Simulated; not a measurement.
# Simulated STM of Co monolayer on V(110), started antiferromagnetic

Wanted: filled- and empty-state images of Co monolayer on V(110), started antiferromagnetic.

Calculated with an electronic-structure code; plane-wave DFT, PBE, built-in PAW, in the first sound run; inputs show where later runs differ.

Most raw output is cut from this account.

In doubt: warnings of the run leave room for a lower electronic state, so energies may not be the lowest and differences between runs may mislead.

**1. The structure**

The cell holds 10 atoms: 8 V and 2 Co. Its edges and angles: a = 4.271 Å, b = 3.020 Å, c = 25.316 Å, α = 90.0°, β = 90.0°, γ = 90.0°. Vacuum lies along c.

**2. Relaxing the slab**

The structure is relaxed first, because levels and dipoles at a surface follow the positions of the outer atoms.

File input.yaml:

```yaml
crystal:
  lattice:
    - [4.2709249584, 0.0, 0.0]
    - [0.0, 3.02, 0.0]
    - [0.0, 0.0, 25.3157421248]
  atoms:
    - { symbol: V, position: [0.0, 0.0, 0.3357594637] }
    - { symbol: V, position: [0.5, 0.5, 0.3357594637] }
    - { symbol: V, position: [0.0, 0.5, 0.4201126093] }
    - { symbol: V, position: [0.5, 0.0, 0.4201126093] }
    - { symbol: V, position: [0.0, 0.0, 0.5044657548] }
    - { symbol: V, position: [0.5, 0.5, 0.5044657548] }
    - { symbol: V, position: [0.0, 0.5, 0.5888189003] }
    - { symbol: V, position: [0.5, 0.0, 0.5888189003] }
    - { symbol: Co, position: [0.0, 0.0, 0.6642405363], spin: 3.0 }
    - { symbol: Co, position: [0.5, 0.5, 0.6642405363], spin: -3.0 }
magnetization:
  spin_polarized: true
kpoints:
  mp_grid: { grid: [7, 9, 1] }
hamiltonian:
  xc: pbe
scf:
  occupations: { method: fermi_dirac, width: 0.1 }
  convergence: { dr2_threshold: 1.0e-08 }
efield:
  axis: 3
  dipole_correction: true
  ramp_position: 0.97
  ramp_width: 0.06
relax:
  f_tol: 0.015
  max_steps: 90
  constraints: [{ sites: [0, 1, 2, 3] }]
output:
  write_potential: true
  write_density: true
  volumetric_format: npy
```

Started as:

```
$ dft run input.yaml --threads 4 --pin off --max-ram 6144MiB --backend cpu --events-out ev --progress --plain --runs-dir out
```

Wall time 11 min (4 threads of Arm Neoverse N1, shared host); peak memory 1.6 GiB; 42 min of CPU time.

The steps of the relaxation:

```
step  energy less that of the first step (eV)  largest force component (eV/Å)
   1                                   0.0000                          0.7410
   2                                  -0.0946                          0.4052
   3                                  -0.1241                          0.0435
   4                                  -0.1243                          0.0181
   5                                  -0.1244                          0.0006
```

Forces are held to the 4 operations that the run works with; a distortion that breaks them can't arise in this run.

The atoms that moved most (Å):

| atom | dx | dy | dz | length |
| --- | --- | --- | --- | --- |
| Co10 | 0.000 | 0.000 | -0.216 | 0.216 |
| Co9 | 0.000 | 0.000 | -0.216 | 0.216 |
| V8 | 0.000 | 0.000 | -0.084 | 0.084 |
| V7 | 0.000 | 0.000 | -0.084 | 0.084 |
| V6 | 0.000 | 0.000 | -0.065 | 0.065 |
| V5 | 0.000 | 0.000 | -0.065 | 0.065 |

Numbers from this step:

```
energy at zero smearing        : -33547.8443 eV
work function, upper face      : 4.282 eV
work function, lower face      : 4.791 eV
dipole along the normal        : 0.03630 e·Å
step between the vacuum levels : -0.5093 eV
```

Site moment by atom:

| atom | site moment (μB) |
| --- | --- |
| V1 | -0.035 |
| V2 | 0.035 |
| V3 | 0.025 |
| V4 | -0.025 |
| V5 | -0.013 |
| V6 | 0.013 |
| V7 | -0.170 |
| V8 | 0.170 |
| Co9 | 0.909 |
| Co10 | -0.909 |

The relaxation took 5 steps and lowered the energy by 0.12 eV; the largest force on the free atoms ends at 5.6e-4 eV/Å.

The work function of the upper face is 4.28 eV.

**3. Images and spectra**

This step: plane-wave DFT, PBE, built-in PAW; Tersoff-Hamann images.

In the Tersoff-Hamann model the current follows the density of the states between the Fermi level and the bias, at the tip's place. That density is a faint tail, so the mesh is dense, empty bands are added and converged tightly, and narrow windows give the spectrum.

File input.yaml:

```yaml
crystal:
  lattice:
    - [4.2709249584, 0.0, 0.0]
    - [0.0, 3.02, 0.0]
    - [0.0, 0.0, 25.3157421248]
  atoms:
    - { symbol: V, position: [0.0, 0.0, 0.3357594637] }
    - { symbol: V, position: [0.5, 0.5, 0.3357594637] }
    - { symbol: V, position: [0.0, 0.5, 0.4201126093] }
    - { symbol: V, position: [0.5, 0.0, 0.4201126093] }
    - { symbol: V, position: [0.0, 0.0, 0.5018947262] }
    - { symbol: V, position: [0.5, 0.5, 0.5018946363] }
    - { symbol: V, position: [0.0, 0.5, 0.5855030447] }
    - { symbol: V, position: [0.5, 0.0, 0.585502968] }
    - { symbol: Co, position: [0.0, 0.0, 0.6556989436], spin: 3.0 }
    - { symbol: Co, position: [0.5, 0.5, 0.6556988565], spin: -3.0 }
magnetization:
  spin_polarized: true
kpoints:
  mp_grid: { grid: [14, 20, 1] }
hamiltonian:
  xc: pbe
scf:
  occupations: { method: fermi_dirac, width: 0.05 }
  convergence: { dr2_threshold: 1.0e-09 }
  n_extra_bands: 22
efield:
  axis: 3
  dipole_correction: true
  ramp_position: 0.97
  ramp_width: 0.06
output:
  band_densities:
    - { e_range: [-0.1, 0] }
    - { e_range: [-0.5, 0] }
    - { e_range: [-1.0, 0] }
    - { e_range: [0, 0.1] }
    - { e_range: [0, 0.5] }
    - { e_range: [0, 1.0] }
    - { e_range: [-2.0, -1.8] }
    - { e_range: [-1.8, -1.6] }
    - { e_range: [-1.6, -1.4] }
    - { e_range: [-1.4, -1.2] }
    - { e_range: [-1.2, -1.0] }
    - { e_range: [-1.0, -0.8] }
    - { e_range: [-0.8, -0.6] }
    - { e_range: [-0.6, -0.4] }
    - { e_range: [-0.4, -0.2] }
    - { e_range: [-0.2, 0.0] }
    - { e_range: [0.0, 0.2] }
    - { e_range: [0.2, 0.4] }
    - { e_range: [0.4, 0.6] }
    - { e_range: [0.6, 0.8] }
    - { e_range: [0.8, 1.0] }
    - { e_range: [1.0, 1.2] }
    - { e_range: [1.2, 1.4] }
    - { e_range: [1.4, 1.6] }
    - { e_range: [1.6, 1.8] }
    - { e_range: [1.8, 2.0] }
  band_residual_tolerance: 0.0001
  dos: { projected: true, e_range: [-5, 4] }
  write_potential: true
  write_density: true
  volumetric_format: npy
```

The job ended after 22 min (4 threads; peak memory 5 GiB).

Numbers from this step:

* energy at zero smearing: -33547.8503 eV
* work function, upper face: 4.271 eV
* work function, lower face: 4.819 eV
* dipole along the normal: 0.03904 e·Å
* decay constant at -0.1 V: 1.119 Å⁻¹
* decay constant at -0.5 V: 1.163 Å⁻¹
* decay constant at -1 V: 1.188 Å⁻¹
* decay constant at +0.1 V: 1.160 Å⁻¹
* decay constant at +0.5 V: 1.051 Å⁻¹
* decay constant at +1 V: 1.030 Å⁻¹
* step between the vacuum levels: -0.5477 eV

Tip height over the top atom over a1 and a2. Constant current at the density 4.002e-07 e/Å^3, sample bias +0.1 V, tip polarisation 0.4 along the up spin.

Values in Å, 12 rows by 16 columns, each cell a mean:
```
5.007 5.006 5.005 5.002 5.000 4.997 4.995 4.994 4.993 4.994 4.996 4.998 5.001 5.003 5.005 5.006
5.005 5.005 5.004 5.002 5.000 4.998 4.996 4.995 4.995 4.995 4.997 4.999 5.001 5.003 5.004 5.005
5.004 5.004 5.003 5.001 5.000 4.998 4.997 4.996 4.996 4.997 4.998 4.999 5.001 5.002 5.003 5.004
5.002 5.002 5.002 5.001 5.000 4.999 4.998 4.998 4.998 4.998 4.998 4.999 5.000 5.001 5.002 5.002
5.001 5.001 5.001 5.000 5.000 4.999 4.999 4.998 4.998 4.998 4.999 4.999 5.000 5.000 5.000 5.000
5.000 5.000 5.000 5.000 5.000 4.999 4.999 4.999 4.999 4.999 4.999 4.999 5.000 5.000 5.000 5.000
5.000 5.000 5.000 5.000 5.000 4.999 4.999 4.999 4.999 4.999 4.999 4.999 5.000 5.000 5.000 5.000
5.002 5.002 5.001 5.000 5.000 4.999 4.998 4.998 4.998 4.998 4.999 4.999 5.000 5.001 5.001 5.001
5.004 5.003 5.002 5.001 5.000 4.999 4.998 4.997 4.996 4.997 4.998 4.999 5.000 5.002 5.003 5.004
5.005 5.004 5.003 5.002 5.000 4.998 4.997 4.996 4.996 4.996 4.997 4.999 5.001 5.002 5.004 5.005
5.006 5.006 5.004 5.002 5.000 4.997 4.995 4.994 4.994 4.995 4.996 4.999 5.001 5.003 5.005 5.006
5.007 5.006 5.005 5.002 5.000 4.997 4.995 4.993 4.993 4.994 4.996 4.998 5.001 5.003 5.006 5.007
```
Columns: a1 from 0 to 0.967; rows upwards: a2 from 0 to 0.958.

Tip height over the top atom over a1 and a2. Constant current at the density 3.318e-04 e/Å^3, sample bias +0.5 V, tip polarisation 0.4 along the up spin.

Ten even steps from '0' (2.968 Å) to '9' (3.026 Å):
```
999887653321000000012335678899
999877654321100000112345677899
998876654322111111122345667889
888776554332222222223345567788
877766554433333333333445566777
777666555444444444444455566677
666665555555555555555555556666
555555555556666666665555555555
555555555666677777666655555555
444455555667777777776655555444
444445556667778887776665554444
444445556667788888776665554444
444445556667778887776665554444
444455555667777777776655555444
555555555666677777666655555555
555555555556666666665555555555
666665555555555555555555556666
777666555444444444444455566677
877766554433333333333445566777
888776554332222222223345567788
998876654322111111122345667889
999877654321100000112345677899
999887653321000000012335678899
999887653221000000012235678899
```
Columns: a1 from 0 to 0.967; rows upwards: a2 from 0 to 0.958.

Tip height over the top atom over a1 and a2. Constant current at the density 9.127e-04 e/Å^3, sample bias +1 V, tip polarisation 0.4 along the up spin.

Ten even steps from '_' (2.977 Å) to '@' (3.032 Å):
```
******++++====--::::::..................::::::--====++++****
****++++++====--::::::::..............::::::::--====++++++**
++++++++====------::::::::::::::::::::::::::------====++++++
++++========--------------------------------------========++
========--------------==================--------------======
------------------======++++++++++++++======----------------
::::::::::::----====++++**************++++====----::::::::::
....::::::::----==++++**##############**++++==----::::::::..
..........::::--==++**####%%%%%%%%%%####**++==--::::........
______....::::--==++**##%%%%@@@@@@%%%%##**++==--::::....____
________..::::--==++**##%%@@@@@@@@@@%%##**++==--::::..______
________..::::--==++####%%@@@@@@@@@@%%####++==--::::..______
________..::::--==++**##%%@@@@@@@@@@%%##**++==--::::..______
______....::::--==++**##%%%%@@@@@@%%%%##**++==--::::....____
..........::::--==++**####%%%%%%%%%%####**++==--::::........
....::::::::----==++++**##############**++++==----::::::::..
::::::::::::----====++++**************++++====----::::::::::
------------------======++++++++++++++======----------------
========--------------==================--------------======
++++========--------------------------------------========++
++++++++====------::::::::::::::::::::::::::------====++++++
****++++++====--::::::::..............::::::::--====++++++**
******++++====--::::::..................::::::--====++++****
******++++====--::::......................::::--====++++****
```
Columns: a1 from 0 to 0.967; rows upwards: a2 from 0 to 0.958.

Tip height over the top atom over a1 and a2. Constant current at the density 2.222e-04 e/Å^3, sample bias -1 V, tip polarisation 0.4 along the up spin.

Ten even steps from '_' (2.94 Å) to '@' (3.06 Å):
```
@@@@@@@@%%%%##**++==--::..__________..::--==++**##%%%%@@@@@@
@@@@@@@@%%%%##**++==--::..__________..::--==++**##%%%%@@@@@@
@@@@@@%%%%####**++==--::..__________..::--==++**####%%%%@@@@
@@@@@@%%%%####**++==--::..__________..::--==++**####%%%%@@@@
%%%%%%%%%%##****++==--::..__________..::--==++****##%%%%%%%%
%%%%%%%%####**++++==--::..__________..::--==++++**####%%%%%%
%%%%%%######**++====--::..__________..::--====++**######%%%%
%%########****++====--::..__________..::--====++****########
##########****++==----::..__________..::----==++****########
########******++==----::....______....::----==++******######
########****++++==----::....______....::----==++++****######
########****++++==----::....______....::----==++++****######
########****++++==----::....______....::----==++++****######
########******++==----::....______....::----==++******######
##########****++==----::..__________..::----==++****########
%%########****++====--::..__________..::--====++****########
%%%%%%######**++====--::..__________..::--====++**######%%%%
%%%%%%%%####**++++==--::..__________..::--==++++**####%%%%%%
%%%%%%%%%%##****++==--::..__________..::--==++****##%%%%%%%%
@@@@@@%%%%####**++==--::..__________..::--==++**####%%%%@@@@
@@@@@@%%%%####**++==--::..__________..::--==++**####%%%%@@@@
@@@@@@@@%%%%##**++==--::..__________..::--==++**##%%%%@@@@@@
@@@@@@@@%%%%##**++==--::..__________..::--==++**##%%%%@@@@@@
@@@@@@@@%%%%##**++==--::..__________..::--==++**##%%%%@@@@@@
```
Columns: a1 from 0 to 0.967; rows upwards: a2 from 0 to 0.958.

Density over a1 and a2. Constant height 5 Å over the top atom, sample bias +1 V, tip polarisation 0.4 along the up spin.

Values in units of 1e-5 e/Å³, 12 rows by 16 columns, each cell a mean:
```
1.5 1.5 1.5 1.5 1.5 1.5 1.5 1.5 1.5 1.5 1.5 1.5 1.5 1.5 1.5 1.5
1.5 1.5 1.5 1.5 1.5 1.5 1.5 1.5 1.5 1.5 1.5 1.5 1.5 1.5 1.5 1.5
1.5 1.5 1.5 1.5 1.5 1.5 1.5 1.5 1.5 1.5 1.5 1.5 1.5 1.5 1.5 1.5
1.5 1.5 1.5 1.5 1.5 1.5 1.5 1.5 1.5 1.5 1.5 1.5 1.5 1.5 1.5 1.5
1.5 1.5 1.5 1.5 1.5 1.5 1.5 1.5 1.5 1.5 1.5 1.5 1.5 1.5 1.5 1.5
1.5 1.5 1.5 1.5 1.5 1.5 1.5 1.5 1.5 1.5 1.5 1.5 1.5 1.5 1.5 1.5
1.5 1.5 1.5 1.5 1.5 1.5 1.5 1.5 1.5 1.5 1.5 1.5 1.5 1.5 1.5 1.5
1.5 1.5 1.5 1.5 1.5 1.5 1.5 1.5 1.5 1.5 1.5 1.5 1.5 1.5 1.5 1.5
1.5 1.5 1.5 1.5 1.5 1.5 1.5 1.5 1.5 1.5 1.5 1.5 1.5 1.5 1.5 1.5
1.5 1.5 1.5 1.5 1.5 1.5 1.5 1.5 1.5 1.5 1.5 1.5 1.5 1.5 1.5 1.5
1.5 1.5 1.5 1.5 1.5 1.5 1.5 1.5 1.5 1.5 1.5 1.5 1.5 1.5 1.5 1.5
1.5 1.5 1.5 1.5 1.5 1.5 1.5 1.5 1.5 1.5 1.5 1.5 1.5 1.5 1.5 1.5
```
Columns: a1 from 0 to 0.967; rows upwards: a2 from 0 to 0.958.

The local density of states 4 A over the top atom by energy, zero at the Fermi level; values in e/(Å³ eV):

```
energy (eV)  mean over the cell  over the first top atom  over the second top atom  over Co (atom 9)  over V (atom 7)
      -1.90              1.2e-5                   1.1e-5                    1.1e-5            1.1e-5           1.3e-5
      -1.70              3.2e-5                   3.1e-5                    3.1e-5            3.1e-5           3.2e-5
      -1.50              4.3e-5                   4.3e-5                    4.3e-5            4.3e-5           4.3e-5
      -1.30              3.1e-5                   3.1e-5                    3.1e-5            3.1e-5           3.1e-5
      -1.10              2.4e-5                   2.5e-5                    2.5e-5            2.5e-5           2.4e-5
      -0.90              1.5e-5                   1.5e-5                    1.5e-5            1.5e-5           1.5e-5
      -0.70              1.3e-5                   1.2e-5                    1.2e-5            1.2e-5           1.3e-5
      -0.50              1.2e-5                   1.2e-5                    1.2e-5            1.2e-5           1.2e-5
      -0.30              2.0e-5                   2.0e-5                    2.0e-5            2.0e-5           2.0e-5
      -0.10              4.4e-5                   4.5e-5                    4.5e-5            4.5e-5           4.3e-5
      -0.05              4.3e-5                   4.4e-5                    4.4e-5            4.4e-5           4.2e-5
       0.05              4.1e-5                   4.2e-5                    4.2e-5            4.2e-5           4.1e-5
       0.10              3.9e-5                   4.0e-5                    4.0e-5            4.0e-5           3.8e-5
       0.30              9.7e-5                   9.8e-5                    9.8e-5            9.8e-5           9.6e-5
       0.50              1.1e-4                   1.1e-4                    1.1e-4            1.1e-4           1.1e-4
       0.70              2.1e-4                   2.2e-4                    2.2e-4            2.2e-4           2.1e-4
       0.90              1.5e-4                   1.5e-4                    1.5e-4            1.5e-4           1.5e-4
       1.10              2.4e-4                   2.4e-4                    2.4e-4            2.4e-4           2.4e-4
       1.30              2.7e-4                   2.8e-4                    2.8e-4            2.8e-4           2.7e-4
       1.50              1.5e-4                   1.5e-4                    1.5e-4            1.5e-4           1.5e-4
       1.70              1.5e-4                   1.5e-4                    1.5e-4            1.5e-4           1.4e-4
       1.90              1.8e-4                   1.8e-4                    1.8e-4            1.8e-4           1.8e-4
```

Spin polarisation of the vacuum states at 4 A against energy, zero at the Fermi level:

```csv
energy (eV),mean over the cell,over the first top atom,over the second top atom,over Co (atom 9),over V (atom 7)
-1.90,2.3e-6,-0.296,0.296,-0.296,0.0669
-1.70,2.3e-7,0.00776,-0.00776,0.00776,-0.0588
-1.50,-3.0e-6,0.131,-0.131,0.131,0.0752
-1.30,4.8e-6,0.197,-0.197,0.197,0.149
-1.10,1.6e-6,0.312,-0.312,0.312,0.233
-0.90,5.0e-7,0.217,-0.217,0.217,0.138
-0.70,-1.0e-7,0.229,-0.229,0.229,0.0916
-0.50,-2.2e-6,0.562,-0.562,0.562,0.452
-0.30,-4.8e-6,0.499,-0.499,0.499,0.451
-0.10,-2.3e-7,0.122,-0.122,0.122,0.137
-0.05,3.7e-6,0.0798,-0.0798,0.0798,0.104
0.05,2.8e-7,0.0344,-0.0344,0.0344,0.0319
0.10,9.5e-7,0.0226,-0.0226,0.0226,0.0148
0.30,2.4e-6,0.00981,-0.00980,0.00981,0.0201
0.50,5.9e-7,0.0170,-0.0170,0.0170,0.0527
0.70,3.6e-7,-0.0751,0.0751,-0.0751,-0.0675
0.90,-1.0e-6,-0.0241,0.0241,-0.0241,-0.0280
1.10,-1.1e-6,-0.0941,0.0941,-0.0941,-0.105
1.30,-1.7e-6,-0.0195,0.0195,-0.0195,-0.0277
1.50,-2.5e-6,-0.0275,0.0275,-0.0275,-0.0278
1.70,-4.8e-7,-0.0173,0.0173,-0.0173,-0.0361
1.90,4.0e-6,-0.0200,0.0200,-0.0200,-0.00652
```

States from 0 to 0.5 eV. The planar mean of the window's density by height over the top atom:

```csv
height over the top atom (Å),planar mean of the window's density (e/Å³)
1.50,0.00593
1.75,0.00379
2.00,0.00236
2.25,0.00146
2.50,9.0e-4
2.75,5.5e-4
3.00,3.3e-4
3.25,2.0e-4
3.50,1.2e-4
3.75,7.1e-5
4.00,4.2e-5
4.25,2.5e-5
4.50,1.5e-5
4.75,8.5e-6
5.00,5.0e-6
5.25,2.9e-6
5.50,1.7e-6
5.75,9.8e-7
6.00,5.7e-7
6.25,3.3e-7
6.50,1.9e-7
6.75,1.1e-7
7.00,6.7e-8
```

Projected DOS per atom over height of the atomic layer and energy from the Fermi level. Layers: V2 V2 V2 V2 Co2 from below.

Values in states/eV, 22 rows by 5 columns, each cell a mean:
```
2.50 2.58 2.57 2.43 0.30
2.71 2.41 2.25 3.20 0.37
2.07 1.47 1.36 1.88 0.34
1.75 0.85 0.71 1.37 0.64
1.29 0.64 0.56 1.50 0.95
1.01 0.60 0.57 1.08 1.05
1.60 0.90 1.03 1.16 1.48
1.86 1.28 1.34 1.39 2.19
2.89 1.62 1.74 1.12 2.08
2.25 1.86 2.03 1.12 2.16
2.11 2.29 1.95 1.04 2.42
0.83 0.94 1.30 1.34 2.99
0.84 0.80 1.01 1.16 3.00
1.36 1.30 1.07 1.01 2.79
0.77 1.52 1.10 0.95 2.44
0.69 1.08 0.90 1.03 1.55
0.40 0.58 0.68 1.58 2.01
0.26 0.31 0.49 1.18 1.21
0.20 0.21 0.28 0.51 0.61
0.16 0.17 0.21 0.26 0.32
0.14 0.17 0.18 0.20 0.25
0.06 0.14 0.09 0.16 0.16
```
Columns: height of the atomic layer (Å) from 8.5 to 16.6 (not evenly spaced); rows upwards: energy from the Fermi level (eV) from -4.97 to 2.52.

(Part 1 of 2 ends here.)

[Logs are printed without paths, hosts, clocks, repeated set-up lines and the standing remarks that a program may print on its own settings, such as how far it seeks lower states.]

[Hosts, paths, dates, database ids (printed as entryN), source tags and the programs' standing remarks are cut or masked in the printed files.]
